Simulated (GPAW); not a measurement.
# Co3 Ru7 Co3 0001: which magnetic order is lowest, part 2 of 2

Wanted: the moments of Co3 Ru7 Co3 0001 and the energy of each order that was tried.

GPAW 26.7.0; PBE; plane waves with GPAW's PAW setups, scalar-relativistic.

So far. Step 2 (Order 1, typed as ferro ++++++): After 52 cycles the largest moment stands at 1.83 μB.

### Step 3. Order 2, typed as antiferro +++---

Reversing part of the moments tests the sign of the couplings between them.

File order2.py:

```python
import json
import numpy as np
from ase import Atoms
from ase.parallel import paropen, parprint
from gpaw import GPAW

atoms = Atoms(['Co', 'Co', 'Co', 'Ru', 'Ru', 'Ru', 'Ru', 'Ru', 'Ru', 'Ru', 'Co', 'Co', 'Co'],
    cell=[[2.706, 0.0, 0.0],
         [-1.353, 2.343465, 0.0],
         [0.0, 0.0, 35.7644]],
    scaled_positions=[[0.0, 0.0, 0.167765],
         [0.333333, 0.666667, 0.216707],
         [0.0, 0.0, 0.265649],
         [0.333333, 0.666667, 0.320103],
         [0.0, 0.0, 0.380069],
         [0.333333, 0.666667, 0.440034],
         [0.0, 0.0, 0.5],
         [0.333333, 0.666667, 0.559966],
         [0.0, 0.0, 0.619931],
         [0.333333, 0.666667, 0.679897],
         [0.0, 0.0, 0.734351],
         [0.333333, 0.666667, 0.783293],
         [0.0, 0.0, 0.832235]],
    pbc=True,
    magmoms=[1.8, 1.8, 1.8, 0.0, 0.0, 0.0, 0.0, 0.0, 0.0, 0.0, -1.8, -1.8, -1.8])
atoms.calc = GPAW(mode={'name': 'pw', 'ecut': 450},
    xc='PBE',
    kpts={'size': (20, 20, 1), 'gamma': True},
    occupations={'name': 'fermi-dirac', 'width': 0.05},
    convergence={'density': 1e-05, 'energy': 1e-05},
    maxiter=250,
    mixer={'name': 'pulay', 'beta': 0.03, 'nmaxold': 8, 'weight': 100},
    symmetry={'tolerance': 1e-4},
    txt='order2.txt')
e = atoms.get_potential_energy(force_consistent=True)
res = {'free_energy': e, 'energy_sigma0': atoms.get_potential_energy(), 'fermi_energy': atoms.calc.get_fermi_level()}
res['moments'] = atoms.get_magnetic_moments().tolist()
res['total'] = atoms.get_magnetic_moment()
parprint('site moments (muB):', np.round(res['moments'], 3))
parprint(f"total moment: {res['total']:.3f} muB")
parprint(f'free energy: {e:.6f} eV')
atoms.calc.write('order2.gpw')
with paropen('results.json', 'w') as f:
    json.dump(res, f)
```

On the command line:

```sh
$ OMP_NUM_THREADS=1 mpirun -n 4 gpaw python order2.py > order2.log
```

Numbers of over 12 decimals in the logs are rounded to 6 here.

Output:

```text
site moments (muB): [ 1.828  1.72   1.344 -0.016 -0.037  0.017  0.    -0.017  0.037  0.016
 -1.344 -1.72  -1.828]
total moment: 0.000 muB
free energy: -111.511310 eV

--- order2.txt ---
Input parameters:
  mode=PW(ecut=450),
  convergence={'density': 1e-05, 'energy': 1e-05},
  kpts=MonkhorstPack(size=(20, 20, 1), gamma=True),
  maxiter=250,
  mixer=Pulay(name='pulay', nmaxold=8, beta=0.03, weight=100, sigma=0.015, g_ss=None),
  occupations=Occupations(name='fermi-dirac', width=0.05),
  symmetry=Symmetry(tolerance=0.0001),
  xc=XC(name='PBE')

Diagonalizing LCAO Hamiltonian
Converting LCAO to pw mode

       Co

        Co

       Co
        Ru

       Ru
        Ru

       Ru

        Ru

       Ru

        Ru

       Co
        Co

       Co

Atoms  # Å, Bohr magnetons
|    | symbol |         x |        y |         z |    initial magnetic moments |
|----|--------|-----------|----------|-----------|-----------------------------|
|  0 |     Co |  0.000000 | 0.000000 |  6.000015 | ( 0.0000,  0.0000,  1.8000) |
|  1 |     Co | -0.000001 | 1.562311 |  7.750396 | ( 0.0000,  0.0000,  1.8000) |
|  2 |     Co |  0.000000 | 0.000000 |  9.500777 | ( 0.0000,  0.0000,  1.8000) |
|  3 |     Ru | -0.000001 | 1.562311 | 11.448292 | ( 0.0000,  0.0000,  0.0000) |
|  4 |     Ru |  0.000000 | 0.000000 | 13.592940 | ( 0.0000,  0.0000,  0.0000) |
|  5 |     Ru | -0.000001 | 1.562311 | 15.737552 | ( 0.0000,  0.0000,  0.0000) |
|  6 |     Ru |  0.000000 | 0.000000 | 17.882200 | ( 0.0000,  0.0000,  0.0000) |
|  7 |     Ru | -0.000001 | 1.562311 | 20.026848 | ( 0.0000,  0.0000,  0.0000) |
|  8 |     Ru |  0.000000 | 0.000000 | 22.171460 | ( 0.0000,  0.0000,  0.0000) |
|  9 |     Ru | -0.000001 | 1.562311 | 24.316108 | ( 0.0000,  0.0000,  0.0000) |
| 10 |     Co |  0.000000 | 0.000000 | 26.263623 | ( 0.0000,  0.0000, -1.8000) |
| 11 |     Co | -0.000001 | 1.562311 | 28.014004 | ( 0.0000,  0.0000, -1.8000) |
| 12 |     Co |  0.000000 | 0.000000 | 29.764385 | ( 0.0000,  0.0000, -1.8000) |

Unit cell  # Å
| periodic |         x |        y |         z |   lengths |     angles |
|----------|-----------|----------|-----------|-----------|------------|
|      yes |  2.706000 | 0.000000 |  0.000000 |  2.706000 |  90.000000 |
|      yes | -1.353000 | 2.343465 |  0.000000 |  2.706000 |  90.000000 |
|      yes |  0.000000 | 0.000000 | 35.764400 | 35.764400 | 119.999997 |

Number of symmetries: 6

BZ-sampling:
  Number of BZ points: 400
  Number of IBZ points: 44

  Monkhorst-Pack size: [20, 20, 1]
  Monkhorst-Pack shift: [0.025, 0.025, 0.0]

Plane wave coefficients: 4965
Cutoff: 450.000000 eV

Spin-components: 2 (collinear spins)
Bands:           104
Projectors:      78
Spin-degeneracy: 1
Datatype:        complex128

Parallelization:
  kpt:    4
  domain: 1
  band:   1

Density:
  Valence electrons: 166.0
  Components: 2
  Grid points: [ 14  14 175]
  Charge: 0.0  # |e|

Potential:
  Grid points: [ 14  14 175]

[... setups left out ...]
Reference energy: -1090132.134315  # eV

eigensolver:
  PPCG
  Converge bands: occupied
  niter=2

density mixing:
  Pulay-Mixer
  Linear mixing parameters: 0.03
  Old densities: 8
  Fourier metric: weight=100, sigma=0.015

occupation numbers:
  Fermi-Dirac:
    width: 0.0500  # eV

poisson solver:
  ecut: 3600.000000  # eV

xc functional:
  name: PBE with 2 nearest neighbor stencil

convergence criteria:
- Maximum integral of absolute [dens]ity change: 1e-05 electrons / valence electron
- Maximum [total energy] change in last 3 cyles: 1e-05 eV / valence electron
- Maximum integral of absolute [eigenst]ate change: 4e-08 eV^2 / valence electron
maximum number of iterations: 250

SCF iterations
|iter     |      energy | eigst |  dens |  magmom |
|---------|-------------|-------|-------|---------|
|iter:   1|       0s | -138.861081 | +0.33 |       |  +0.0000|
|iter:   2|      24s | -638.627870 | +1.44 | -0.65 |  +0.0000|
|iter:   3|      48s | -141.038604 | +0.61 | -0.35 |  -0.0000|
|iter:   4|      72s | -112.512029 | +0.13 | -0.71 |  -0.0000|
|iter:   5|      95s | -115.185569 | -0.18 | -1.03 |  -0.0000|
|iter:   6|     119s | -114.957536 | -1.19 | -1.10 |  +0.0000|
|iter:   7|     143s | -113.729419 | -1.34 | -1.16 |  -0.0000|
|iter:   8|     167s | -117.098276 | -0.86 | -1.22 |  +0.0002|
|iter:   9|     191s | -112.961045 | -1.66 | -1.03 |  -0.0014|
|iter:  10|     215s | -112.669035 | -2.36 | -1.28 |  +0.0005|
[... 49 iterations left out ...]
|iter:  60|    1347s | -111.454494c| -8.09c| -4.38 |  +0.0001|
|iter:  61|    1358s | -111.454494c| -8.13c| -4.46 |  +0.0001|
|iter:  62|    1370s | -111.454494c| -8.12c| -4.55 |  +0.0001|
|iter:  63|    1381s | -111.454496c| -8.28c| -4.68 |  +0.0000|
|iter:  64|    1393s | -111.454496c| -7.99c| -4.73 |  +0.0000|
|iter:  65|    1404s | -111.454496c| -8.30c| -4.89 |  +0.0000|
|iter:  66|    1416s | -111.454496c| -8.61c| -4.93 |  +0.0000|
|iter:  67|    1427s | -111.454496c| -8.88c| -4.94 |  +0.0000|
|iter:  68|    1438s | -111.454496c| -8.69c| -4.97 |  +0.0000|
|iter:  69|    1450s | -111.454495c| -8.97c| -5.06c|  +0.0000|

Converged in 69 steps
Energy contributions relative to reference atoms: (reference = -1090132.134315)

Energy contributions:
  Kinetic:          36.586341
  Coulomb:         -52.977753
  Zero:              0.197260
  External:          0.000000
  Xc:              -95.203528
  Entropy:          -0.113630
  Spinorbit:         0.000000
  ----------------------------
  Free energy:    -111.511310
  Extrapolated:   -111.454495

dipole moment: (-45.625696, -40.151528, -0.000107)  # |e|*Ang

Total magnetic moment: (0.000000, 0.000000, 0.000029)

Local magnetic moments
|        x |        y |         z |
|----------|----------|-----------|
| 0.000000 | 0.000000 |  1.828458 |  # Co   0
| 0.000000 | 0.000000 |  1.719906 |  # Co   1
| 0.000000 | 0.000000 |  1.344038 |  # Co   2
| 0.000000 | 0.000000 | -0.016048 |  # Ru   3
| 0.000000 | 0.000000 | -0.036788 |  # Ru   4
| 0.000000 | 0.000000 |  0.017421 |  # Ru   5
| 0.000000 | 0.000000 |  0.000001 |  # Ru   6
| 0.000000 | 0.000000 | -0.017421 |  # Ru   7
| 0.000000 | 0.000000 |  0.036785 |  # Ru   8
| 0.000000 | 0.000000 |  0.016048 |  # Ru   9
| 0.000000 | 0.000000 | -1.344008 |  # Co  10
| 0.000000 | 0.000000 | -1.719901 |  # Co  11
| 0.000000 | 0.000000 | -1.828456 |  # Co  12

Fermi level: 7.442
Eigenvalues  # (at kpt = [-0.000, -0.000, 0.000])
| band index |      eig [eV] | occ [0-1] |      eig [eV] | occ [0-1] |
|------------|---------------|-----------|---------------|-----------|
|          0 |       -65.701 |     1.000 |       -65.701 |     1.000 |
|        ... |               |           |               |           |
|         81 |         6.719 |     1.000 |         6.719 |     1.000 |
|         82 |         6.719 |     1.000 |         6.719 |     1.000 |
|         83 |         6.873 |     1.000 |         6.873 |     1.000 |
|         84 |         6.873 |     1.000 |         6.873 |     1.000 |
|         85 |         6.881 |     1.000 |         6.881 |     1.000 |
|         86 |         7.155 |     0.997 |         7.155 |     0.997 |
|         87 |         7.155 |     0.997 |         7.155 |     0.997 |
|         88 |         7.286 |     0.957 |         7.286 |     0.957 |
|         89 |         7.456 |     0.427 |         7.456 |     0.427 |
|         90 |         7.561 |     0.084 |         7.561 |     0.084 |
|         91 |         7.561 |     0.084 |         7.561 |     0.084 |
|         92 |         7.921 |     0.000 |         7.921 |     0.000 |
|         93 |         7.921 |     0.000 |         7.921 |     0.000 |
|         94 |         8.067 |     0.000 |         8.067 |     0.000 |
|         95 |         8.169 |     0.000 |         8.169 |     0.000 |
|         96 |         8.169 |     0.000 |         8.169 |     0.000 |
|        ... |               |           |               |           |
|        103 |         8.596 |     0.000 |         8.854 |     0.000 |

No gap
No difference between direct/indirect transitions
```

The job ended after 25 min (4 MPI ranks of Arm Neoverse V1, shared host; peak memory 1.8 GiB; 1.7 h of CPU time).

Spin moment in the augmentation sphere by atom:

```tsv
atom	spin moment in the augmentation sphere (μB)
Co1	1.83
Co2	1.72
Co3	1.34
Ru4	-0.02
Ru5	-0.04
Ru6	0.02
Ru7	0.00
Ru8	-0.02
Ru9	0.04
Ru10	0.02
Co11	-1.34
Co12	-1.72
Co13	-1.83
```

This step gave:

| Quantity | Value |
| --- | --- |
| magnetization | 0 μB |
| final state | antiferromagnetic |

It lies 0.391 meV a seeded atom over the first start, and its largest moment is 1.83 μB against 1.83 μB.

### Step 4. Start 3: no spin polarisation

This run holds no moments, which gives a state to set the others against.

nospin.py is the script of step 3 with these lines changed:

```diff
@@ -23,4 +23,3 @@
          [0.0, 0.0, 0.832235]],
-    pbc=True,
-    magmoms=[1.8, 1.8, 1.8, 0.0, 0.0, 0.0, 0.0, 0.0, 0.0, 0.0, -1.8, -1.8, -1.8])
+    pbc=True)
 atoms.calc = GPAW(mode={'name': 'pw', 'ecut': 450},
@@ -33,11 +32,7 @@
     symmetry={'tolerance': 1e-4},
-    txt='order2.txt')
+    txt='nospin.txt')
 e = atoms.get_potential_energy(force_consistent=True)
 res = {'free_energy': e, 'energy_sigma0': atoms.get_potential_energy(), 'fermi_energy': atoms.calc.get_fermi_level()}
-res['moments'] = atoms.get_magnetic_moments().tolist()
-res['total'] = atoms.get_magnetic_moment()
-parprint('site moments (muB):', np.round(res['moments'], 3))
-parprint(f"total moment: {res['total']:.3f} muB")
 parprint(f'free energy: {e:.6f} eV')
-atoms.calc.write('order2.gpw')
+atoms.calc.write('nospin.gpw')
 with paropen('results.json', 'w') as f:
```

On the command line:

```sh
$ OMP_NUM_THREADS=1 mpirun -n 4 gpaw python nospin.py > nospin.log
```

Output:

```text
free energy: -110.009620 eV

--- nospin.txt ---
Input parameters:
  mode=PW(ecut=450),
  convergence={'density': 1e-05, 'energy': 1e-05},
  kpts=MonkhorstPack(size=(20, 20, 1), gamma=True),
  maxiter=250,
  mixer=Pulay(name='pulay', nmaxold=8, beta=0.03, weight=100, sigma=0.015, g_ss=None),
  occupations=Occupations(name='fermi-dirac', width=0.05),
  symmetry=Symmetry(tolerance=0.0001),
  xc=XC(name='PBE')

[...]
|        ... |               |           |
|         82 |         6.634 |     2.000 |
|         83 |         6.742 |     2.000 |
|         84 |         6.742 |     2.000 |
|         85 |         7.037 |     1.982 |
[...]
|         95 |         7.563 |     0.006 |
|         96 |         7.894 |     0.000 |
|         97 |         7.894 |     0.000 |
|        ... |               |           |
|        103 |         8.419 |     0.000 |

No gap
No difference between direct/indirect transitions


[key lines of the parts left out:]
Free energy:    -110.009620
Converged in 45 steps
dipole moment: (-45.612468, -40.167571, -0.000109)  # |e|*Ang
Fermi level: 7.271
```

Run time: 8.7 min. Hardware: 4 MPI ranks; peak memory 1.4 GiB.

This step gave:

```yaml
final_state: non-magnetic (no spin polarisation)
```

It lies 251 meV a seeded atom over the first start.

### Step 5. The states side by side

These are free energies at a smearing of 0.05 eV, so its entropy term is in the differences. They are divided by the number of seeded atoms, so that cells of unlike size compare.

Orders:

```tsv
start	final state	typed order kept	energy over the lowest (meV a seeded atom)	largest site moment (μB)	net moment (μB a primitive cell)	mesh matched	CPU time (s)
ferro ++++++	ferromagnetic	yes	0	1.827	9.41	yes	4744
antiferro +++---	antiferromagnetic	yes	0.3915	1.828	0	yes	5973
no spin polarisation	non-magnetic	-	250.7	0	0	yes	2080
```

### Step 6. Summary of results

* lowest state found: ferromagnetic (typed ferro ++++++)
* largest site moment: 1.83 μB
* next state: antiferromagnetic, 0.391 meV a seeded atom higher
* energy gained by spin polarisation: 251 meV a seeded atom

The lowest state found is ferromagnetic, reached from the start ferro ++++++, with moments up to 1.83 μB. The two lowest states lie so close that the mesh, the functional or spin–orbit coupling could swap them. This is the lowest of 3 finished starts, no proof of the ground state.

[Logs and program files are shortened in this print: banners, set-up blocks, solver, clock and traceback lines can be left out without a mark of their own.]

[Logs are printed without paths, hosts, clocks, repeated set-up lines and the standing remarks that a program may print on its own settings, such as how far it seeks lower states.]

[Hosts, paths, dates, database ids (printed as entryN), source tags and the programs' standing remarks are cut or masked in the printed files.]

[Where a cell is said to come from a database of computed structures, the database is the Materials Project.]
